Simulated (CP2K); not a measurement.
# Core excitations of methyl vinyl ketone

Where do the core excitations of methyl vinyl ketone lie (C K edge), and which settings decide that?

Calculated with CP2K 2026.2; linear-response TDDFT with core-valence separation, all-electron GAPW.

### Step 1. The starting structure

Bond lengths: C1–C2 1.338 Å, C2–C3 1.491 Å, C3–C4 1.506 Å, C3–O5 1.229 Å, C1–H6 1.087 Å, C1–H7 1.085 Å, C2–H8 1.083 Å, C4–H9 1.093 Å, C4–H10 1.094 Å, C4–H11 1.093 Å. Angles: C1–C2–C3 120.8°, C1–C2–H8 121.3°, C3–C2–H8 117.9°, C2–C1–H6 121.5°, C2–C1–H7 121.0°, H6–C1–H7 117.5°, C2–C3–C4 117.0°, C2–C3–O5 121.6°, C4–C3–O5 121.4°, C3–C4–H9 109.3°, C3–C4–H10 109.1°, C3–C4–H11 111.3°, H9–C4–H10 110.0°, H9–C4–H11 109.2°.

### Step 2. Geometry

The start structure is a rough guess, built from the bonding pattern.

File run.inp:

```
&GLOBAL
  PROJECT mol
  RUN_TYPE GEO_OPT
  PRINT_LEVEL LOW
  PREFERRED_DIAG_LIBRARY SCALAPACK
&END GLOBAL
&MOTION
  &GEO_OPT
    OPTIMIZER BFGS
    MAX_ITER 60
    MAX_FORCE 6.0E-4
    MAX_DR 6.0E-3
    RMS_DR 3.0E-3
  &END GEO_OPT
&END MOTION
&FORCE_EVAL
  &DFT
    BASIS_SET_FILE_NAME BASIS_MOLOPT_UZH
    POTENTIAL_FILE_NAME POTENTIAL_UZH
    CHARGE 0
    &MGRID
      CUTOFF 320
      REL_CUTOFF 40
    &END MGRID
    &SCF
      EPS_SCF 1.0E-6
      MAX_SCF 60
    &END SCF
    &XC
      &XC_FUNCTIONAL PBE
      &END XC_FUNCTIONAL
    &END XC
  &END DFT
  &SUBSYS
    &CELL
      ABC 13 13 13
      PERIODIC XYZ
    &END CELL
    &TOPOLOGY
      &CENTER_COORDINATES
      &END CENTER_COORDINATES
    &END TOPOLOGY
    &COORD
      C    -2.028000    0.012600    0.284800
      C    -0.832600   -0.173900   -0.287500
      C     0.422200    0.206400    0.422200
      C     1.719100   -0.033900   -0.303900
      O     0.402100    0.676100    1.557600
      H    -2.121500    0.444500    1.278200
      H    -2.942300   -0.263800   -0.229100
      H    -0.744500   -0.605300   -1.276900
      H     2.211300   -0.913600    0.118200
      H     2.361100    0.844200   -0.190700
      H     1.552900   -0.193400   -1.372700
    &END COORD
    &KIND C
      BASIS_SET TZV2P-MOLOPT-PBE-GTH-q4
      POTENTIAL GTH-PBE-q4
    &END KIND
    &KIND O
      BASIS_SET TZV2P-MOLOPT-PBE-GTH-q6
      POTENTIAL GTH-PBE-q6
    &END KIND
    &KIND H
      BASIS_SET TZV2P-MOLOPT-PBE-GTH-q1
      POTENTIAL GTH-PBE-q1
    &END KIND
  &END SUBSYS
&END FORCE_EVAL
```

Started as:

```
$ OMP_NUM_THREADS=2 cp2k.psmp -i run.inp -o run.out
```

Numbers of over 12 decimals in the logs are rounded to 6 here.

What it wrote:

```text
 [... set-up and first SCF ...]
    17 DIIS/Diag.  0.47E-06    1.7     0.00000059       -42.3152879440 -1.65E-12
  *** SCF run converged in    17 steps ***
  Electronic density on regular grids:        -28.0000000024       -0.0000000024
  Core density on regular grids:               27.9999999981       -0.0000000019
  Total charge density on r-space grids:       -0.0000000042
  Total charge density g-space grids:          -0.0000000042
  Overlap energy of the core charge distribution:               3.11129e-06
[...]
Total charge density on r-space grids:        0.0000000548
  Total charge density g-space grids:           0.0000000548
  Overlap energy of the core charge distribution:               2.78402e-06
  Self energy of the core charge distribution:               -103.306353
  Core Hamiltonian energy:                                     31.402002
  Hartree energy:                                              42.133835
  Exchange-correlation energy:                                -12.546858
  Total energy:                                               -42.317371
 ENERGY| Total FORCE_EVAL ( QS ) energy [hartree]            -42.317371
```

The job ended after 17 min (2 threads of Arm Neoverse V1, shared host; peak memory 1.2 GiB; 30 min of CPU time).

The optimisation converged. Bond lengths (Å): C1–C2 1.340, C2–C3 1.496, C3–C4 1.513, C3–O5 1.231, C–H 1.089 to 1.101.

### Step 3. C K edge, PBEh(45%), aug-cc-pVDZ

One atom of each bonding pattern is excited: C1 (bonded to C and 2 H), C2 (bonded to 2 C and H), C3 (bonded to 2 C and O) and C4 (bonded to C and 3 H).

File run.inp:

```
&GLOBAL
  PROJECT mol
  RUN_TYPE ENERGY
  PRINT_LEVEL LOW
  PREFERRED_DIAG_LIBRARY SCALAPACK
&END GLOBAL
&FORCE_EVAL
  &DFT
    BASIS_SET_FILE_NAME EMSL_BASIS_SETS
    POTENTIAL_FILE_NAME POTENTIAL
    AUTO_BASIS RI_XAS MEDIUM
    CHARGE 0
    &MGRID
      CUTOFF 300
      REL_CUTOFF 50
      NGRIDS 5
    &END MGRID
    &QS
      METHOD GAPW
    &END QS
    &POISSON
      PERIODIC NONE
      PSOLVER WAVELET
    &END POISSON
    &SCF
      SCF_GUESS ATOMIC
      EPS_SCF 1.0E-07
      MAX_SCF 60
    &END SCF
    &XC
      &XC_FUNCTIONAL
        &HYB_GGA_XC_PBEH
          _BETA 0.45
        &END HYB_GGA_XC_PBEH
      &END XC_FUNCTIONAL
      &HF
        FRACTION 0.45
        &MEMORY
          MAX_MEMORY 3600
        &END MEMORY
      &END HF
    &END XC
    &XAS_TDP
      &DONOR_STATES
        DEFINE_EXCITED BY_INDEX
        ATOM_LIST 1 2 3 4
        STATE_TYPES 1s 1s 1s 1s
        N_SEARCH 5
        LOCALIZE
      &END DONOR_STATES
      TAMM_DANCOFF T
      N_EXCITED 30
      GRID C 150 200
      &KERNEL
        RI_REGION 3
        &XC_FUNCTIONAL
          &HYB_GGA_XC_PBEH
            _BETA 0.45
          &END HYB_GGA_XC_PBEH
        &END XC_FUNCTIONAL
        &EXACT_EXCHANGE
          FRACTION 0.45
        &END EXACT_EXCHANGE
      &END KERNEL
    &END XAS_TDP
    &LOCALIZE
    &END LOCALIZE
  &END DFT
  &SUBSYS
    &CELL
      ABC 14 14 14
      PERIODIC NONE
    &END CELL
    &TOPOLOGY
      &CENTER_COORDINATES
      &END CENTER_COORDINATES
    &END TOPOLOGY
    &COORD
      C    -2.022864   -0.076042    0.358002
      C    -0.835237   -0.178824   -0.252942
      C     0.430857    0.248108    0.419198
      C     1.710401    0.024208   -0.357168
      O     0.432767    0.750480    1.542965
      H    -2.077602    0.330871    1.369132
      H    -2.947353   -0.389775   -0.125515
      H    -0.757783   -0.587440   -1.263113
      H     1.833841   -1.047351   -0.578767
      H     2.569842    0.384785    0.216232
      H     1.663131    0.540981   -1.328026
    &END COORD
    &KIND C
      BASIS_SET aug-cc-pVDZ
      POTENTIAL ALL
    &END KIND
    &KIND O
      BASIS_SET aug-cc-pVDZ
      POTENTIAL ALL
    &END KIND
    &KIND H
      BASIS_SET aug-cc-pVDZ
      POTENTIAL ALL
    &END KIND
  &END SUBSYS
&END FORCE_EVAL
```

What it wrote:

```text
[banner, memory and clock lines left out]
 [... set-up lines ...]
 [... banner ...]
 TOTAL NUMBERS AND MAXIMUM NUMBERS
  Total number of            - Atomic kinds:                                   3
                             - Atoms:                                         11
                             - Shell sets:                                    70
                             - Shells:                                        75
                             - Primitive Cartesian functions:                127
                             - Cartesian basis functions:                    179
                             - Spherical basis functions:                    169
  Maximum angular momentum of the orbital basis functions:                     2
 SCF PARAMETERS         Density guess:                                    ATOMIC
                        max_scf:                                              60
                        max_scf_history:                                       0
                        max_diis:                                              4
                        eps_scf:                                        1.00E-07
                        eps_scf_history:                                0.00E+00
                        eps_diis:                                       1.00E-01
                        eps_eigval:                                     1.00E-05
                        level_shift [a.u.]:                             0.000000
                        Mixing method:                           DIRECT_P_MIXING
                        No outer SCF
 Extrapolation method: initial_guess
 Number of electrons:                                                         38
 Number of occupied orbitals:                                                 19
 Number of molecular orbitals:                                                19
 Number of orbital functions:                                                169
 Number of independent orbital functions:                                    169
 SCF WAVEFUNCTION OPTIMIZATION
  Step     Update method      Time    Convergence         Total energy    Change
     1 P_Mix/Diag. 0.40E+00   12.6     0.80986799      -232.1023813322 -2.32E+02
     2 P_Mix/Diag. 0.40E+00    3.5     0.39446808      -231.4860891678  6.16E-01
     3 P_Mix/Diag. 0.40E+00    3.5     0.24691562      -231.2266869005  2.59E-01
     4 P_Mix/Diag. 0.40E+00    3.5     0.15201562      -231.1137640100  1.13E-01
     5 P_Mix/Diag. 0.40E+00    3.5     0.09372384      -231.0619507128  5.18E-02
     6 DIIS/Diag.  0.43E-02    3.5     0.08826886      -231.0367863248  2.52E-02
     7 DIIS/Diag.  0.15E-02    3.5     0.00115987      -231.0079055411  2.89E-02
     8 DIIS/Diag.  0.10E-02    3.5     0.00342430      -231.0079089369 -3.40E-06
     9 DIIS/Diag.  0.10E-02    3.4     0.00176484      -231.0079096810 -7.44E-07
    10 DIIS/Diag.  0.27E-03    3.5     0.00032301      -231.0079103497 -6.69E-07
    11 DIIS/Diag.  0.33E-04    3.6     0.00002968      -231.0079103922 -4.25E-08
    12 DIIS/Diag.  0.14E-04    3.6     0.00001075      -231.0079103938 -1.54E-09
    13 DIIS/Diag.  0.77E-05    3.6     0.00000645      -231.0079103939 -7.66E-11
    14 DIIS/Diag.  0.22E-05    3.6     0.00000348      -231.0079103939 -4.52E-11
    15 DIIS/Diag.  0.26E-05    3.6     0.00000141      -231.0079103939 -5.97E-13
    16 DIIS/Diag.  0.12E-05    3.5     0.00000038      -231.0079103939 -2.84E-12
    17 DIIS/Diag.  0.24E-06    3.6     0.00000049      -231.0079103939 -1.17E-12
    18 DIIS/Diag.  0.30E-06    3.7     0.00000024      -231.0079103939  8.53E-14
    19 DIIS/Diag.  0.68E-07    3.7     0.00000005      -231.0079103939 -8.53E-14
  *** SCF run converged in    19 steps ***
  Electronic density on regular grids:        -28.6778107061        9.3221892939
  Core density on regular grids:               38.0000000000       -0.0000000000
  Hard and soft densities (Lebedev):         -196.8493598919     -187.5271701895
  Total Rho_soft + Rho1_hard - Rho1_soft      -38.0000004084
  Total charge density (r-space):              -0.0000004084
  Total Rho_soft + Rho0_soft (g-space):        -0.0000004732
  Overlap energy of the core charge distribution:               1.00903e-05
  Self energy of the core charge distribution:               -197.823950
  Core Hamiltonian energy:                                    -33.054376
  Hartree energy:                                              72.182452
  Exchange-correlation energy:                                 -7.658025
  Hartree-Fock Exchange energy:                               -13.955873
  GAPW| Exc from hard and soft atomic rho1:                   -10.585374
  GAPW| local Eh = 1 center integrals:                        -40.112774
  Total energy:                                              -231.007910
  !===========================================================================!
  !                              XAS TDP                                      !
  !    Starting TDDFPT driven X-rays absorption spectroscopy calculations     !
  !===========================================================================!
  # Create and initialize the XAS_TDP environment
 LOCALIZE| The spread relative to a set of orbitals is computed
 LOCALIZE| Orbitals to be localized: Those with index between          1 and        5
 LOCALIZE| Spread defined by the Berry phase operator
 LOCALIZE| Optimal unitary transformation generated by Jacobi algorithm
  XAS_TDP| Reference calculation: Restricted Closed-Shell Kohn-Sham
  XAS_TDP| Tamm-Dancoff Approximation (TDA): On
  XAS_TDP| Transition Dipole Representation: VELOCITY
  XAS_TDP| EPS_PGF_XAS: 1.0E-05 (= EPS_PGF_ORB)
  XAS_TDP| EPS_FILTER: 1.0E-10
  XAS_TDP| Radial Grid(s) Info: Kind,  na,  nr
                                   C, 150, 200
  XAS_TDP| RI Region's Radius:  3.00 Ang
  XAS_TDP| XC Kernel Functional(s) used for the kernel:
 [... set-up lines ...]
  XAS_TDP| Exact Exchange Kernel: Yes
  EXACT_EXCHANGE| Scale: 0.450
  EXACT_EXCHANGE| Potential : Coulomb
  EXACT_EXCHANGE| EPS_SCREENING: 1.0E-08
  XAS_TDP| Overlap matrix occupation:  1.00
  # Localizing core orbitals for better identification
    Spread Functional     sum_in -w_i ln(|z_in|^2)    sum_in w_i(1-|z_in|^2)
                          sum_in w_i(1-|z_in|^2)/n
    Initial Spread (Berry) :                 0.5370663117        0.5364346347
                                             0.1072869269
    Localization by iterative Jacobi rotation
    Localization  for spin   1 converged in      2 iterations
    Spread Functional     sum_in -w_i ln(|z_in|^2)    sum_in w_i(1-|z_in|^2)
                          sum_in w_i(1-|z_in|^2)/n
    Total Spread (Berry) :                   0.4472120474        0.4468210676
                                             0.0893642135
  # Diagonalize localized MOs wrt the KS matrix in the subspace of each excited
    atom for better donor state identification.
  # Assign the relevant subset of the    5  lowest energy MOs to excited atoms
                    Associated    Associated        Distance to   MO spread (Ang^2)
  Spin  MO index    atom index     atom kind    MO center (Ang)   -w_i ln(|z_ij|^2)
     1         2             3             C          8.342E-05           2.755E-02
     1         3             1             C          6.965E-06           2.757E-02
     1         4             2             C          3.125E-06           2.757E-02
     1         5             4             C          2.054E-05           2.757E-02
  # Integrating the xc kernel on the atomic grids ...
      Excited atom, natoms in RI_REGION:
                 1                    7
                 2                   10
                 3                   10
                 4                    8
  # Computing the RI 3-center Coulomb integrals ...
  # Computing the RI 3-center Exchange integrals for batch    1(/   2) of 2 atoms of kind: C
  # Start of calculations for donor state of type 1s for atom   2 of kind C
    The following localized MO(s) have been associated with the donor state(s)
    based on the overlap with the components of a minimal STO basis:
                                             Spin   MO index     overlap(sum)
                                                1          4          0.98598
    The next best overlap for spin 1 is 0.00000 for MO with index    1
    Mulliken population analysis retricted to the associated MO(s) yields:
                                                  Spin  MO index     charge
                                                     1         4      0.985
    Calculations done:
    First singlet XAS excitation energy (eV):                280.602997
  # Start of calculations for donor state of type 1s for atom   3 of kind C
    The following localized MO(s) have been associated with the donor state(s)
    based on the overlap with the components of a minimal STO basis:
                                             Spin   MO index     overlap(sum)
                                                1          2          0.99061
    The next best overlap for spin 1 is 0.00000 for MO with index    1
    Mulliken population analysis retricted to the associated MO(s) yields:
                                                  Spin  MO index     charge
                                                     1         2      0.990
    Calculations done:
    First singlet XAS excitation energy (eV):                281.719158
  # Computing the RI 3-center Exchange integrals for batch    2(/   2) of 2 atoms of kind: C
  # Start of calculations for donor state of type 1s for atom   1 of kind C
    The following localized MO(s) have been associated with the donor state(s)
    based on the overlap with the components of a minimal STO basis:
                                             Spin   MO index     overlap(sum)
                                                1          3          0.98702
    The next best overlap for spin 1 is 0.00000 for MO with index    1
    Mulliken population analysis retricted to the associated MO(s) yields:
                                                  Spin  MO index     charge
                                                     1         3      0.986
    Calculations done:
    First singlet XAS excitation energy (eV):                280.120502
  # Start of calculations for donor state of type 1s for atom   4 of kind C
    The following localized MO(s) have been associated with the donor state(s)
    based on the overlap with the components of a minimal STO basis:
                                             Spin   MO index     overlap(sum)
                                                1          5          0.98983
    The next best overlap for spin 1 is 0.00000 for MO with index    1
    Mulliken population analysis retricted to the associated MO(s) yields:
                                                  Spin  MO index     charge
                                                     1         5      0.989
    Calculations done:
    First singlet XAS excitation energy (eV):                282.225884
  !===========================================================================!
  !     End of TDDFPT driven X-rays absorption spectroscopy calculations      !
  !===========================================================================!
 ENERGY| Total FORCE_EVAL ( QS ) energy [hartree]           -231.007910
```

Elapsed: 95 s, on 2 threads; peak memory 1.9 GiB.

169 basis functions. The leading line of an atom is its first one with 35 % of the strongest within 2.5 eV of its lowest line over the strength cut. The first lines with a strength over 0.0015, states within 0.01 eV together:

| atom | energy (eV) | states | strength, one atom |
| --- | --- | --- | --- |
| C1 (bonded to C and 2 H) | 280.12 | 1 | 0.0531 |
|  | 284.57 | 1 | 0.0083 |
|  | 285.32 | 1 | 0.0104 |
|  | 285.58 | 1 | 0.0055 |
|  | 285.68 | 1 | 0.0040 |
|  | 286.14 | 1 | 0.0018 |
|  | 286.43 | 1 | 0.0028 |
| C2 (bonded to 2 C and H) | 280.60 | 1 | 0.0338 |
|  | 284.21 | 1 | 0.0209 |
|  | 284.31 | 1 | 0.0124 |
|  | 285.42 | 1 | 0.0045 |
|  | 285.44 | 1 | 0.0017 |
|  | 285.72 | 1 | 0.0033 |
|  | 286.60 | 1 | 0.0029 |
| C3 (bonded to 2 C and O) | 281.72 | 1 | 0.0624 |
|  | 286.60 | 1 | 0.0119 |
|  | 288.37 | 1 | 0.0045 |
|  | 288.48 | 1 | 0.0029 |
|  | 289.30 | 1 | 0.0036 |
|  | 289.34 | 1 | 0.0040 |
|  | 289.96 | 1 | 0.0019 |
| C4 (bonded to C and 3 H) | 283.88 | 1 | 0.0072 |
|  | 284.39 | 1 | 0.0219 |
|  | 284.86 | 1 | 0.0175 |
|  | 285.35 | 1 | 0.0053 |
|  | 285.62 | 1 | 0.0026 |
|  | 285.74 | 1 | 0.0026 |
|  | 286.45 | 1 | 0.0038 |

On this uncorrected scale the thresholds (GW2X ionisation energy less its shift, from the run below) lie at C1 286.6, C2 286.4, C3 288.6 and C4 286.1 eV; lines above them are discretised continuum.

Broadened with Gaussians of full width 0.5 eV, alike atoms added (oscillator strength per eV; rows of zeros left out):

| E (eV) | sum | C1 | C2 | C3 |
| --- | --- | --- | --- | --- |
| 279.50 | 0.001 | 0.001 | 0.000 | 0.000 |
| 279.75 | 0.022 | 0.022 | 0.000 | 0.000 |
| 280.00 | 0.086 | 0.085 | 0.001 | 0.000 |
| 280.25 | 0.099 | 0.083 | 0.016 | 0.000 |
| 280.50 | 0.077 | 0.021 | 0.056 | 0.000 |
| 280.75 | 0.051 | 0.001 | 0.050 | 0.000 |
| 281.00 | 0.012 | 0.000 | 0.011 | 0.000 |
| 281.25 | 0.011 | 0.000 | 0.001 | 0.010 |
| 281.50 | 0.069 | 0.000 | 0.000 | 0.069 |
| 281.75 | 0.115 | 0.000 | 0.000 | 0.115 |
| 282.00 | 0.049 | 0.000 | 0.000 | 0.049 |
| 282.25 | 0.006 | 0.000 | 0.000 | 0.005 |
| 283.50 | 0.003 | 0.000 | 0.000 | 0.000 |
| 283.75 | 0.016 | 0.000 | 0.005 | 0.000 |
| 284.00 | 0.052 | 0.000 | 0.033 | 0.000 |
| 284.25 | 0.102 | 0.005 | 0.061 | 0.000 |
| 284.50 | 0.090 | 0.015 | 0.031 | 0.000 |
| 284.75 | 0.055 | 0.012 | 0.004 | 0.000 |
| 285.00 | 0.040 | 0.009 | 0.002 | 0.000 |
| 285.25 | 0.048 | 0.023 | 0.009 | 0.000 |
| 285.50 | 0.058 | 0.028 | 0.014 | 0.000 |
| 285.75 | 0.039 | 0.018 | 0.010 | 0.000 |
| 286.00 | 0.016 | 0.008 | 0.003 | 0.000 |
| 286.25 | 0.027 | 0.007 | 0.003 | 0.006 |
| 286.50 | 0.063 | 0.010 | 0.011 | 0.020 |
| 286.75 | 0.073 | 0.019 | 0.017 | 0.018 |
| 287.00 | 0.071 | 0.027 | 0.012 | 0.004 |
| 287.25 | 0.081 | 0.020 | 0.009 | 0.001 |
| 287.50 | 0.075 | 0.009 | 0.009 | 0.002 |
| 287.75 | 0.051 | 0.011 | 0.011 | 0.003 |
| 288.00 | 0.054 | 0.015 | 0.022 | 0.005 |
| 288.25 | 0.056 | 0.012 | 0.018 | 0.011 |
| 288.50 | 0.055 | 0.006 | 0.005 | 0.013 |
| 288.75 | 0.037 | 0.005 | 0.003 | 0.007 |
| 289.00 | 0.033 | 0.013 | 0.007 | 0.007 |
| 289.25 | 0.042 | 0.013 | 0.011 | 0.015 |
| 289.50 | 0.036 | 0.007 | 0.015 | 0.012 |
| 289.75 | 0.035 | 0.004 | 0.019 | 0.010 |
| 290.00 | 0.045 | 0.002 | 0.011 | 0.027 |
| 290.25 | 0.059 | 0.001 | 0.006 | 0.040 |
| 290.50 | 0.037 | 0.001 | 0.009 | 0.021 |
| 290.75 | 0.020 | 0.001 | 0.009 | 0.009 |
| 291.00 | 0.039 | 0.001 | 0.014 | 0.021 |
| 291.25 | 0.068 | 0.003 | 0.023 | 0.038 |

[end of part 1 of 2]

[Banner, clock and machine lines of the logs are left out without a mark of their own.]

[Logs are printed without paths, hosts, clocks, repeated set-up lines and the standing remarks that a program may print on its own settings, such as how far it seeks lower states.]

[Hosts, paths, dates, database ids (printed as entryN), source tags and the programs' standing remarks are cut or masked in the printed files.]
